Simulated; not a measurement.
# MoTe2/MoTe2 (multilayer of trigonal-prismatic sheets): a many-body input that goes wrong, and its mend

A first try at the G0W0 gap of MoTe2/MoTe2 (multilayer of trigonal-prismatic sheets), what the program said, and an input that works.

Main program and level: unnamed code; G0W0 on PBEsol, plane waves, PAW.

**1. Starting point**

The cell holds 6 atoms: 2 Mo and 4 Te. Cell: a = 3.439 Å, b = 3.439 Å, c = 43.800 Å, α = 90.0°, β = 90.0°, γ = 120.0°. Regions: layer 1 (MoTe2), 3 atoms (1 Mo and 2 Te); layer 2 (MoTe2), 3 atoms (1 Mo and 2 Te). Vacuum lies along c.

The structure was relaxed with PBEsol-D3(BJ). The runs that relaxed it are not among those shown. Spin-orbit coupling is left out unless a step names it. The default PAW set here is soft_2. Its files were made with PBE. The Coulomb interaction is cut off across the vacuum.

**2. First try**

input.yaml reads:

```yaml
crystal:
  lattice:
    - [3.4387698212, 0.0, 0.0]
    - [-1.7193849106, 2.9780620229, 0.0]
    - [0.0, 0.0, 43.8]
  atoms:
    - { symbol: Mo, position: [0.3333333333, 0.6666666667, 0.4238334462] }
    - { symbol: Te, position: [0.6666666667, 0.3333333333, 0.4653560059] }
    - { symbol: Te, position: [0.6666666667, 0.3333333333, 0.3824001195] }
    - { symbol: Mo, position: [0.6666666667, 0.3333333333, 0.5761665538] }
    - { symbol: Te, position: [0.3333333333, 0.6666666667, 0.6175998805] }
    - { symbol: Te, position: [0.3333333333, 0.6666666667, 0.5346439941] }
  periodic: [true, true, false]
kpoints:
  mp_grid: { grid: [6, 6, 1] }
hamiltonian:
  xc: pbesol
scf:
  occupations: { method: fixed }
  max_iter: 5
gw:
  n_empty_bands: 473
  ecut_chi: 60
  qp_bands: [v2, c2]
  qp_kpoints: band_edges
  screening: { model: contour_deformation }
```

Started as:

```sh
dft run input.yaml --threads 3 --pin off --max-ram 92160MiB --backend cuda --events-out ev --progress --plain --runs-dir out --devices 1 --max-vram 13GiB
```

Numbers of over 12 decimals in the logs are rounded to 6 here.

Output:

```text
GPUs: using 1 of 1 available (devices: 1).
Engine: dft, x86_64-unknown-linux-gnu
Pseudopotentials: kind: paw
Pseudopotential: Mo, paw, valence charge 14, recommended cutoff 420 eV (normal), Mo.paw
Pseudopotential: Te, paw, valence charge 16, recommended cutoff 420 eV (normal), Te.paw
Functional definition: PBEsol
  exchange = pbesol_x
  correlation = pbesol_c
device memory: the entry about to start is reckoned to put 4.6 GiB on a device that reports 53.1 GiB free (of which the cap on the GPU budget leaves the run 13.0 GiB)
GPU FFT provider: cuFFT
GPU libraries: cuBLAS 13.8.2, cuFFT 12.4.0, cuSOLVER 12.3.4
Crystal: 6 atoms, lattice volume = 448.550 Å³
Basis set: ecut = 420 eV, 8715 PW (Γ)
Bands: 56, of which v1, the nominal top of the filled ones, is band 46 counted from 1 (45 counted from 0)
Symmetry: 12 space group operations
Space group: P-3m1 (ITA 164), of the structure as read, at distance tolerance 7.7e-5 Å
k-points: 7 of 36
Non-local potential: Mo, projectors of the file, l = 0: 3, l = 1: 2, l = 2: 2, l = 3: 1
Non-local potential: Te, projectors of the file, l = 0: 2, l = 1: 2, l = 2: 2, l = 3: 2
PAW form: soft (Blöchl's): semilocal exchange-correlation on the pseudo side does not see the compensation charge
PAW frozen core: Mo, regenerated for the run's functional, and the local potential with it (the file was generated under x = pbe(κ = 0.804, μ = 0.219515), c = pbe(β = 0.066725))
PAW frozen core: Te, regenerated for the run's functional, and the local potential with it (the file was generated under x = pbe(κ = 0.804, μ = 0.219515), c = pbe(β = 0.066725))
PAW one-centre angular grid: Mo, 590 points (default); XC on 64 Gauss nodes
PAW one-centre angular grid: Te, 590 points (default); XC on 64 Gauss nodes
Initial density: superposition of atomic densities (neutral atoms: chi_scale 0, normalization atom), corrected by the library's trained network
Initial wavefunctions: pseudopotential atomic-orbital guess
GPU buffer pool allocated for 172800 grid points (all kernels)
GPU transforms: local potential and band sums: pruned to the plane-wave sphere, on 24×24×300
Functional: x = pbesol(κ = 0.804, μ = 0.123457), c = pbesol(β = 0.046)
SCF iter   1: F=—  HF=-37402.564069 eV  |F-HF|=—  |Δ(HF+E_count)|=         —  Δρ=3.49e-3  dr2=1.17e-1  ethr=1.77e-3  ⟨swp⟩=7.7  Hψ=1800  notcnv=0  defer=53
preconditioner: auto → Resta (q_TF=auto, 2.095 Å⁻¹)  ε∞=2.9  [insulator: Δε(μ)=0.711 eV  Ē_g=7.621 eV  n_scr=28 (ndim 8)  ℏωp=10.5 eV  f_vac=0.675  ε∞_Penn≈2.9  vacuum switching on, ρ_ref=4.2e-3 e/Å³]
SCF iter   2: F=—  HF=-37402.575967 eV  |F-HF|=—  |Δ(HF+E_count)|=   1.19e-2  Δρ=2.40e-3  dr2=2.22e-1  ethr=1.27e-4  ⟨swp⟩=4.3  Hψ=787  notcnv=0  defer=56
SCF iter   3: F=—  HF=-37402.560311 eV  |F-HF|=—  |Δ(HF+E_count)|=   1.57e-2  Δρ=1.25e-3  dr2=9.02e-3  ethr=1.27e-4  ⟨swp⟩=20.6  Hψ=4229  notcnv=0
SCF iter   4: F=—  HF=-37402.561590 eV  |F-HF|=—  |Δ(HF+E_count)|=   1.28e-3  Δρ=4.19e-4  dr2=1.79e-3  ethr=9.80e-6  ⟨swp⟩=11.3  Hψ=2356  notcnv=0
SCF iter   5: F=—  HF=-37402.561569 eV  |F-HF|=—  |Δ(HF+E_count)|=   2.08e-5  Δρ=2.06e-4  dr2=4.39e-4  ethr=1.95e-6  ⟨swp⟩=9.6  Hψ=2161  notcnv=0
Error: did not converge after 5 iterations: dr2 = 4.39e-4 (threshold 1.00e-7), under the density mixer `msr1`, which `scf.mixing.algorithm: auto` chose by the deck's other keys (type `scf.mixing.algorithm: msr1` to keep it); at k-index 6, counted from 0 in this SCF's own list of k-points, the highest band that the last eigensolve's fill by count filled, -4.825547 eV, and the lowest that it left empty, -3.566129 eV, l [...]
```

It took 6.3 s on 1 × NVIDIA H100 80GB HBM3 (shared by 6 runs) with 3 threads of AMD EPYC 7R13 (Zen 3), shared host; peak memory 0.91 GiB.

In the SCF lines HF is the Harris–Foulkes energy and dr2 the Hartree energy of the density residual, in eV; the loop may stop once dr2 is under the threshold and the program's other checks hold. Hψ counts applications of the Hamiltonian.

Q: What is the fault?

Residual by cycle:

cycle, log10 residual and a bar from the least value:
```
        1       -0.9 ###########################
        2       -0.7 ##############################
        3       -2.0 ###############
        4       -2.7 #######
        5       -3.4
```

The run stopped without converging, so none of its numbers is a property of the system.

After 5 cycles the residual stands at 4.4e-4. The cap of 5 cycles in the input ended the loop.

The program's message: “Error: did not converge after 5 iterations: dr2 = 4.39e-4 (threshold 1.00e-7), under the density mixer `msr1`, which `scf.mixing.algorithm: auto` chose by the deck's other keys (type `scf.mixing.algor …”

The fault: too few SCF iterations. The ground state must converge before anything is built on it.

**3. A better input**

Now the one-shot GW correction: screening in the RPA, then the self-energy of the levels asked for.

input.yaml, as its differences from that of step 2:

```diff
@@ -14,3 +14,3 @@
 kpoints:
-  mp_grid: { grid: [6, 6, 1] }
+  mp_grid: { grid: [9, 9, 1] }
 hamiltonian:
@@ -19,6 +19,6 @@
   occupations: { method: fixed }
-  max_iter: 5
+  convergence: { dr2_threshold: 1.0e-10 }
 gw:
-  n_empty_bands: 473
-  ecut_chi: 60
+  n_empty_bands: 596
+  ecut_chi: 70.0
   qp_bands: [v2, c2]
```

Output:

```text
GPUs: using 1 of 1 available (devices: 1).
[...]
GPU FFT provider: cuFFT
GPU libraries: cuBLAS 13.8.2, cuFFT 12.4.0, cuSOLVER 12.3.4
Crystal: 6 atoms, lattice volume = 448.550 Å³
Basis set: ecut = 420 eV, 8715 PW (Γ)
Bands: 56, of which v1, the nominal top of the filled ones, is band 46 counted from 1 (45 counted from 0)
[... 1 set-up line as in the run before ...]
[...]
k-points: 12 of 81
[...]
GPU buffer pool allocated for 172800 grid points (all kernels)
[...]
SCF iter   1: F=—  HF=-37402.564544 eV  |F-HF|=—  |Δ(HF+E_count)|=         —  Δρ=3.46e-3  dr2=1.17e-1  ethr=1.77e-3  ⟨swp⟩=7.5  Hψ=3049  notcnv=0  defer=87
[...]
SCF iter  13: F=-37402.562149 eV  HF=-37402.562149 eV  |F-HF|=3.49e-10  |Δ(HF+E_count)|=  1.60e-10  Δρ=2.99e-8  dr2=1.57e-11  ethr=1.00e-12  ⟨swp⟩=2.2  Hψ=1460  notcnv=0
SCF 1 converged in 13 iterations: F = -37402.562149 eV  dr2 = 1.57e-11
[...]
1    45     -5.5905   -18.0161     1.0609   -17.0261  0.7229    -5.5196    -5.5195  root
     1    46     -4.7122   -17.7301     0.6107   -17.1984  0.7399    -4.6333    -4.6331  root
     1    47     -2.2116   -12.9976    -3.8249   -17.3622  0.7244    -1.6617    -1.6719  root
     1    48     -2.1398   -12.6461    -3.8422   -17.0138  0.7180    -1.6032    -1.6144  root
     3    45     -5.4425   -17.9758     1.1130   -16.9179  0.7244    -5.3874    -5.3872  root
     3    46     -5.3023   -18.2669     0.9826   -17.3840  0.7240    -5.2029    -5.2027  root
     3    47     -3.4860   -13.9694    -3.7794   -18.3443  0.7156    -2.8781    -2.8905  root
     3    48     -3.1626   -13.7411    -3.9285   -18.2533  0.7111    -2.5648    -2.5789  root
[...]
11    45     -5.0415   -17.6734     0.4209   -17.4451  0.7122    -4.8497    -4.8489  root
    11    46     -4.8118   -18.1853     0.2667   -18.1598  0.7120    -4.5717    -4.5706  root
    11    47     -3.5490   -15.3820    -3.8123   -19.8557  0.7056    -2.8724    -2.8876  root
    11    48     -3.5490   -15.3820    -3.8123   -19.8557  0.7056    -2.8724    -2.8876  root
[key lines of the parts left out:]
SCF converged after 13 iterations
Free energy (F): -37402.562149 eV
Fermi energy:    -4.585876 eV
```

Wall time 5.2 min (1 × NVIDIA H100 80GB HBM3 (shared by 6 runs) with 3 threads); peak memory 3.3 GiB; 9.2 min of CPU time.

Numbers from this step:

| Item | Value |
| --- | --- |
| bands summed | 642 |
| plane waves in the screening matrix | 629 |
| q-points in the mesh | 81 |
| G0W0 gap on the mesh | 1.153 eV |
| k of the valence top | 0, 0, 0 |
| k of the conduction bottom | 0.2222, 0.2222, 0 |
| starting gap on the mesh | 0.7376 eV |
| Z at the valence top | 0.7347 |
| Z at the conduction bottom | 0.7261 |
| least direct G0W0 gap on the computed points | 1.683 eV |

The gap on the mesh goes from 0.74 eV to 1.15 eV, a correction of +0.42 eV. Between the two edge states, bare exchange in place of the xc potential would open the gap by 4.19 eV, and correlation takes back 3.78 eV.

**4. What came out**

```yaml
first_try: not converged after 6.3 s
better_run: G0W0 gap on the mesh 1.15 eV (9×9×1 mesh, 596 empty bands, screening to 70 eV)
```

In words: The second run differs in: mesh, empty bands, screening cutoff (eV) and iteration cap. Bands and cutoff are finite, so the gap is not at the basis limit. The miss can reach some tenths of an eV and take either sign; the mesh is an error of its own. The mesh in the plane is coarse for a sheet; gap and any exciton binding can still move on denser ones. The many-body steps are scalar-relativistic: spin-orbit coupling is not in them.

[Paths, hosts, dates, memory and timing lines, banners, echoed tables and standing remarks are left out of the program output.]

[Logs are printed without paths, hosts, clocks, repeated set-up lines and the standing remarks that a program may print on its own settings, such as how far it seeks lower states.]

[Runs of the session that timed out or met a known fault of the program may be left out.]

[Cells called generated may have been cut or substituted from an entry of the Crystallography Open Database or the Materials Project.]

[Hosts, paths, dates, database ids (printed as entryN), source tags and the programs' standing remarks are cut or masked in the printed files.]
